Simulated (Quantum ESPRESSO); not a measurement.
**KMgF3 (Pm-3m): modes at Γ and the response to a field**

Which modes does KMgF3 (Pm-3m) have at the zone centre?

Calculated with Quantum ESPRESSO 7.5; DFT LDA, scalar-relativistic, plane waves, GBRV ultrasoft pseudopotentials.

## (1) The structure

The structure is cubic, space group Pm-3m (No. 221). Conventional cell: a = 3.986 Å, b = 3.986 Å, c = 3.986 Å, α = 90.00°, β = 90.00°, γ = 90.00°. Nearest to K lie 12 F at 2.82 Å. Nearest to Mg lie 6 F at 1.99 Å. Nearest to F lie 2 Mg at 1.99 Å and 4 K at 2.82 Å. Farther neighbours and most contacts between anions are not listed.

## (2) A probe with smearing

A cheap run with smearing and empty bands tells whether the crystal has a gap, which decides between fixed occupations and smearing later on.

probe.in

```
 &control
    calculation='scf',
    prefix='x',
    outdir='./tmp',
    pseudo_dir='./pseudo',
    tprnfor=.true.,
    tstress=.true.,
    verbosity='high',
 /
 &system
    ibrav=0,
    nat=5,
    ntyp=3,
    ecutwfc=55.0,
    ecutrho=440.0,
    occupations='smearing',
    smearing='gaussian',
    degauss=0.01,
 /
 &electrons
    conv_thr=1.0d-07,
    mixing_beta=0.7,
    electron_maxstep=100,
 /
ATOMIC_SPECIES
 K      39.0983  K.upf
 Mg     24.3050  Mg.upf
 F      18.9984  F.upf
CELL_PARAMETERS angstrom
     3.985900000    0.000000000    0.000000000
     0.000000000    3.985900000    0.000000000
     0.000000000    0.000000000    3.985900000
ATOMIC_POSITIONS crystal
 K      0.500000000   0.500000000   0.500000000
 Mg     0.000000000   0.000000000   0.000000000
 F      0.500000000   0.000000000   0.000000000
 F      0.000000000   0.500000000   0.000000000
 F      0.000000000   0.000000000   0.500000000
K_POINTS automatic
 4 4 4 0 0 0
```

Run with:

```console
OMP_NUM_THREADS=1 mpirun -n 4 pw.x -nk 4 -in probe.in > probe.out
```

Output:

```text
[banners, grids, parts of the stress and lines that vanish by symmetry left out]
Program PWSCF v.7.5
     Message from routine setup:
     using ibrav=0 with symmetry is DISCOURAGED, use correct ibrav instead
[...]
kinetic-energy cutoff     =      55.0000  Ry
     charge density cutoff     =     440.0000  Ry
     scf convergence threshold =      1.0E-07
[...]
Exchange-correlation=  SLA  PZ   NOGX NOGC
                           (   1   1   0   0   0   0   0)
[...]
48 Sym. Ops., with inversion, found
[...]
(     0          1          0      )
                  (     0          0          1      )
[...]
(  0.0000000  1.0000000  0.0000000 )
                  (  0.0000000  0.0000000  1.0000000 )
[...]
(     0         -1          0      )
                  (     0          0          1      )
[...]
( -1.0000000  0.0000000  0.0000000 )
                  (  0.0000000  1.0000000  0.0000000 )
[...]
number of k points=    10  Gaussian smearing, width (Ry)=  0.0100
[...]
End of self-consistent calculation
[...]
the Fermi energy is     6.5147 ev
!    total energy              =    -328.45715144 Ry
[...]
convergence has been achieved in   7 iterations
[...]
atom    1 type  1   force =     0.00000000    0.00000000    0.00000000
     atom    2 type  2   force =     0.00000000    0.00000000    0.00000000
     atom    3 type  3   force =     0.00000000    0.00000000    0.00000000
     atom    4 type  3   force =     0.00000000    0.00000000    0.00000000
     atom    5 type  3   force =     0.00000000    0.00000000    0.00000000
[...]
Total force =     0.000000     Total SCF correction =     0.000000
[...]
total   stress  (Ry/bohr**3)                   (kbar)     P=      -43.80
[...]
XML data file, charge density, pseudopotentials, collected wavefunctions

   JOB DONE.
```

It took 9.2 s on 4 MPI ranks of Intel Xeon Platinum 8259CL at 2.50GHz (Skylake/Cascade Lake), shared host; 36 s of CPU time.

Numbers from this step:

```
volume per atom   : 12.67 Å³
pressure          : -4.38 GPa
gap on the k-mesh : 6.959 eV
```

A gap of 7.0 eV opens on this mesh, so the crystal is taken as an insulator; the start stands at -4.4 GPa.

## (3) Relaxing the cell and atoms

The relaxation runs at a cutoff a fifth above that of the response, since stress converges more slowly with the basis than frequencies do. Forces and stress are brought to rest with tight thresholds.

relax.in

```
 &control
    calculation='vc-relax',
    prefix='x',
    outdir='./tmp',
    pseudo_dir='./pseudo',
    tprnfor=.true.,
    tstress=.true.,
    forc_conv_thr=2.0d-05,
    etot_conv_thr=1.0d-07,
    nstep=40,
 /
 &system
    ibrav=0,
    nat=5,
    ntyp=3,
    ecutwfc=66,
    ecutrho=528.0,
    occupations='fixed',
    nbnd=22,
 /
 &electrons
    conv_thr=1.0d-11,
    mixing_beta=0.7,
    electron_maxstep=100,
 /
 &ions
 /
 &cell
    press_conv_thr=0.2,
 /
ATOMIC_SPECIES
 K      39.0983  K.upf
 Mg     24.3050  Mg.upf
 F      18.9984  F.upf
CELL_PARAMETERS angstrom
     3.985900000    0.000000000    0.000000000
     0.000000000    3.985900000    0.000000000
     0.000000000    0.000000000    3.985900000
ATOMIC_POSITIONS crystal
 K      0.500000000   0.500000000   0.500000000
 Mg     0.000000000   0.000000000   0.000000000
 F      0.500000000   0.000000000   0.000000000
 F      0.000000000   0.500000000   0.000000000
 F      0.000000000   0.000000000   0.500000000
K_POINTS automatic
 6 6 6 0 0 0
```

Run with:

```console
OMP_NUM_THREADS=1 mpirun -n 4 pw.x -nk 4 -in relax.in > relax.out
```

Output:

```text
[banners, grids, parts of the stress and lines that vanish by symmetry left out]
[banner, memory and clock lines left out]
Program PWSCF v.7.5

[...]
kinetic-energy cutoff     =      66.0000  Ry
     charge density cutoff     =     528.0000  Ry
     scf convergence threshold =      1.0E-11
[...]
energy convergence thresh.=      1.0E-07
     force convergence thresh. =      2.0E-05
     press convergence thresh. =      2.0E-01
     Exchange-correlation=  SLA  PZ   NOGX NOGC
                           (   1   1   0   0   0   0   0)
[...]
48 Sym. Ops., with inversion, found
[...]
number of k points=    20
[...]
End of self-consistent calculation
[...]
highest occupied, lowest unoccupied level (ev):     2.3539    9.3127
!    total energy              =    -328.45772547 Ry
[...]
convergence has been achieved in  10 iterations
[...]
atom    1 type  1   force =     0.00000000    0.00000000    0.00000000
     atom    2 type  2   force =     0.00000000    0.00000000    0.00000000
     atom    3 type  3   force =     0.00000000    0.00000000    0.00000000
     atom    4 type  3   force =     0.00000000    0.00000000    0.00000000
     atom    5 type  3   force =     0.00000000    0.00000000    0.00000000
     Total force =     0.000000     Total SCF correction =     0.000000
[...]
total   stress  (Ry/bohr**3)                   (kbar)     P=      -44.77
[...]
number of bfgs steps    =   0
[...]
CELL_PARAMETERS (angstrom)
[...]
ATOMIC_POSITIONS (crystal)
K                0.5000000000        0.5000000000        0.5000000000
Mg               0.0000000000        0.0000000000        0.0000000000
F                0.5000000000        0.0000000000        0.0000000000
F                0.0000000000        0.5000000000        0.0000000000
[...]
New effective cutoffs (rho, wfc):  535.57   67.00
[...]
End of self-consistent calculation
[...]
highest occupied, lowest unoccupied level (ev):     2.5731    9.7065
!    total energy              =    -328.46014911 Ry
[...]
convergence has been achieved in   8 iterations
[...]
atom    1 type  1   force =     0.00000000    0.00000000    0.00000000
     atom    2 type  2   force =     0.00000000    0.00000000    0.00000000
     atom    3 type  3   force =     0.00000000    0.00000000    0.00000000
     atom    4 type  3   force =     0.00000000    0.00000000    0.00000000
     atom    5 type  3   force =     0.00000000    0.00000000    0.00000000
     Total force =     0.000000     Total SCF correction =     0.000000
[...]
total   stress  (Ry/bohr**3)                   (kbar)     P=      -28.88
[...]
number of bfgs steps    =   1
[...]
CELL_PARAMETERS (angstrom)
[...]
ATOMIC_POSITIONS (crystal)
[...]
New effective cutoffs (rho, wfc):  548.10   68.57
[...]
End of self-consistent calculation
[...]
highest occupied, lowest unoccupied level (ev):     2.9169   10.3243
!    total energy              =    -328.46163414 Ry
[...]
convergence has been achieved in  10 iterations
[...]
atom    1 type  1   force =     0.00000000    0.00000000    0.00000000
     atom    2 type  2   force =     0.00000000    0.00000000    0.00000000
     atom    3 type  3   force =     0.00000000    0.00000000    0.00000000
     atom    4 type  3   force =     0.00000000    0.00000000    0.00000000
[...]
Total force =     0.000000     Total SCF correction =     0.000000
[...]
total   stress  (Ry/bohr**3)                   (kbar)     P=       -1.27
[...]
number of bfgs steps    =   2
[...]
CELL_PARAMETERS (angstrom)
[...]
ATOMIC_POSITIONS (crystal)
[...]
New effective cutoffs (rho, wfc):  548.68   68.64
[...]
End of self-consistent calculation
[...]
highest occupied, lowest unoccupied level (ev):     2.9328   10.3529
!    total energy              =    -328.46163671 Ry
[...]
convergence has been achieved in   7 iterations
[...]
Total force =     0.000000     Total SCF correction =     0.000000
[...]
total   stress  (Ry/bohr**3)                   (kbar)     P=        0.08
[...]
number of bfgs steps    =   3
[...]
CELL_PARAMETERS (angstrom)
[...]
ATOMIC_POSITIONS (crystal)
[...]
New effective cutoffs (rho, wfc):  548.64   68.64
[...]
End of self-consistent calculation
[...]
highest occupied, lowest unoccupied level (ev):     2.9318   10.3512
!    total energy              =    -328.46163672 Ry
[...]
convergence has been achieved in   4 iterations
[...]
atom    3 type  3   force =     0.00000000    0.00000000    0.00000000
     atom    4 type  3   force =     0.00000000    0.00000000    0.00000000
     atom    5 type  3   force =     0.00000000    0.00000000    0.00000000
     Total force =     0.000000     Total SCF correction =     0.000000
[...]
total   stress  (Ry/bohr**3)                   (kbar)     P=        0.00
[...]
bfgs converged in   5 scf cycles and   4 bfgs steps
[...]
End of BFGS Geometry Optimization
     Final enthalpy           =    -328.4616367243 Ry
     File ./tmp/x.bfgs deleted, as requested
[...]
CELL_PARAMETERS (angstrom)
[...]
ATOMIC_POSITIONS (crystal)
[...]
F                0.0000000000        0.5000000000        0.0000000000
F                0.0000000000        0.0000000000        0.5000000000
[...]
Final scf calculation at the relaxed structure.
[...]
kinetic-energy cutoff     =      66.0000  Ry
     charge density cutoff     =     528.0000  Ry
     scf convergence threshold =      1.0E-13
[...]
press convergence thresh. =      2.0E-01
     Exchange-correlation=  SLA  PZ   NOGX NOGC
                           (   1   1   0   0   0   0   0)
[...]
48 Sym. Ops., with inversion, found
[...]
number of k points=    20
[...]
c_bands:  1 eigenvalues not converged
[...]
End of self-consistent calculation
[...]
highest occupied, lowest unoccupied level (ev):     2.9319   10.3511
!    total energy              =    -328.46146924 Ry
[...]
convergence has been achieved in  13 iterations
[...]
atom    1 type  1   force =     0.00000000    0.00000000    0.00000000
     atom    2 type  2   force =     0.00000000    0.00000000    0.00000000
     atom    3 type  3   force =     0.00000000    0.00000000    0.00000000
     atom    4 type  3   force =     0.00000000    0.00000000    0.00000000
     atom    5 type  3   force =     0.00000000    0.00000000    0.00000000
     Total force =     0.000000     Total SCF correction =     0.000000
[...]
total   stress  (Ry/bohr**3)                   (kbar)     P=       -0.00
[...]
XML data file, charge density, pseudopotentials, collected wavefunctions
```

The job ended after 80 s (4 MPI ranks; 5.3 min of CPU time).

Step by step:

| step | energy less that of the first step (eV) | largest force (eV/Å) | pressure (GPa) | volume (Å³) |
| --- | --- | --- | --- | --- |
| 1 | 0.0000 | 0.0000 | -4.48 | 63.33 |
| 2 | -0.0330 | 0.0000 | -2.89 | 61.89 |
| 3 | -0.0532 | 0.0000 | -0.13 | 59.78 |
| 4 | -0.0532 | 0.0000 | 0.01 | 59.69 |
| 5 | -0.0532 | 0.0000 | 0.00 | 59.69 |
| 6 | -0.0509 | 0.0000 | 0.00 | 59.69 |

| conventional cell, symmetrised | before | after | change |
| --- | --- | --- | --- |
| a (Å) | 3.986 | 3.908 | -2.0 % |
| b (Å) | 3.986 | 3.908 | -2.0 % |
| c (Å) | 3.986 | 3.908 | -2.0 % |
| volume (Å³/atom) | 12.67 | 11.94 | -5.7 % |

The last row of the table of steps is pw.x's closing run on a basis chosen anew for the final cell, so its energy can jump.

This step gave:

```
volume per atom   : 11.94 Å³
pressure          : 0 GPa
gap on the k-mesh : 7.419 eV
```

The volume changes by -5.7 % from the cell with which this run began.

## (4) Self-consistent run for the response

Perturbation theory inherits every error of the wavefunctions, so the threshold is set near the limit of the arithmetic. With a gap, occupations are fixed, which also allows the response to an electric field.

scf.in

```
 &control
    calculation='scf',
    prefix='x',
    outdir='./tmp',
    pseudo_dir='./pseudo',
    tprnfor=.true.,
    tstress=.true.,
 /
 &system
    ibrav=0,
    nat=5,
    ntyp=3,
    ecutwfc=55.0,
    ecutrho=440.0,
    occupations='fixed',
    nbnd=22,
 /
 &electrons
    conv_thr=1.0d-12,
    mixing_beta=0.7,
    electron_maxstep=100,
 /
ATOMIC_SPECIES
 K      39.0983  K.upf
 Mg     24.3050  Mg.upf
 F      18.9984  F.upf
CELL_PARAMETERS angstrom
     3.908155421    0.000000000    0.000000000
     0.000000000    3.908155421    0.000000000
     0.000000000    0.000000000    3.908155421
ATOMIC_POSITIONS crystal
 K      0.500000000   0.500000000   0.500000000
 Mg     0.000000000   0.000000000   0.000000000
 F      0.500000000   0.000000000   0.000000000
 F      0.000000000   0.500000000   0.000000000
 F      0.000000000   0.000000000   0.500000000
K_POINTS automatic
 8 8 8 0 0 0
```

Run with:

```console
OMP_NUM_THREADS=1 mpirun -n 4 pw.x -nk 4 -in scf.in > scf.out
```

Output:

```text
[banners, grids, parts of the stress and lines that vanish by symmetry left out]
[banner, memory and clock lines left out]
Program PWSCF v.7.5

[...]
kinetic-energy cutoff     =      55.0000  Ry
     charge density cutoff     =     440.0000  Ry
     scf convergence threshold =      1.0E-12
[...]
Exchange-correlation=  SLA  PZ   NOGX NOGC
                           (   1   1   0   0   0   0   0)
[...]
48 Sym. Ops., with inversion, found
[...]
number of k points=    35
[...]
End of self-consistent calculation
[...]
highest occupied, lowest unoccupied level (ev):     2.9319   10.3511
!    total energy              =    -328.46089483 Ry
[...]
convergence has been achieved in  12 iterations
[...]
atom    1 type  1   force =     0.00000000    0.00000000    0.00000000
     atom    2 type  2   force =     0.00000000    0.00000000    0.00000000
     atom    3 type  3   force =     0.00000000    0.00000000    0.00000000
     atom    4 type  3   force =     0.00000000    0.00000000    0.00000000
     atom    5 type  3   force =     0.00000000    0.00000000    0.00000000
     Total force =     0.000000     Total SCF correction =     0.000000
[...]
total   stress  (Ry/bohr**3)                   (kbar)     P=        0.58
[...]
XML data file, charge density, pseudopotentials, collected wavefunctions
```

It took 19 s on 4 MPI ranks; 76 s of CPU time.

Numbers from this step:

```yaml
pressure: 0.05800 GPa
```

The cell stands at 0.058 GPa, close enough for phonons.

(Part 1 of 4 ends here.)

[Host names and launcher messages were left out of these logs when they were recorded.]

[Logs are printed without paths, hosts, clocks, repeated set-up lines and the standing remarks that a program may print on its own settings, such as how far it seeks lower states.]

[Hosts, paths, dates, database ids (printed as entryN), source tags and the programs' standing remarks are cut or masked in the printed files.]
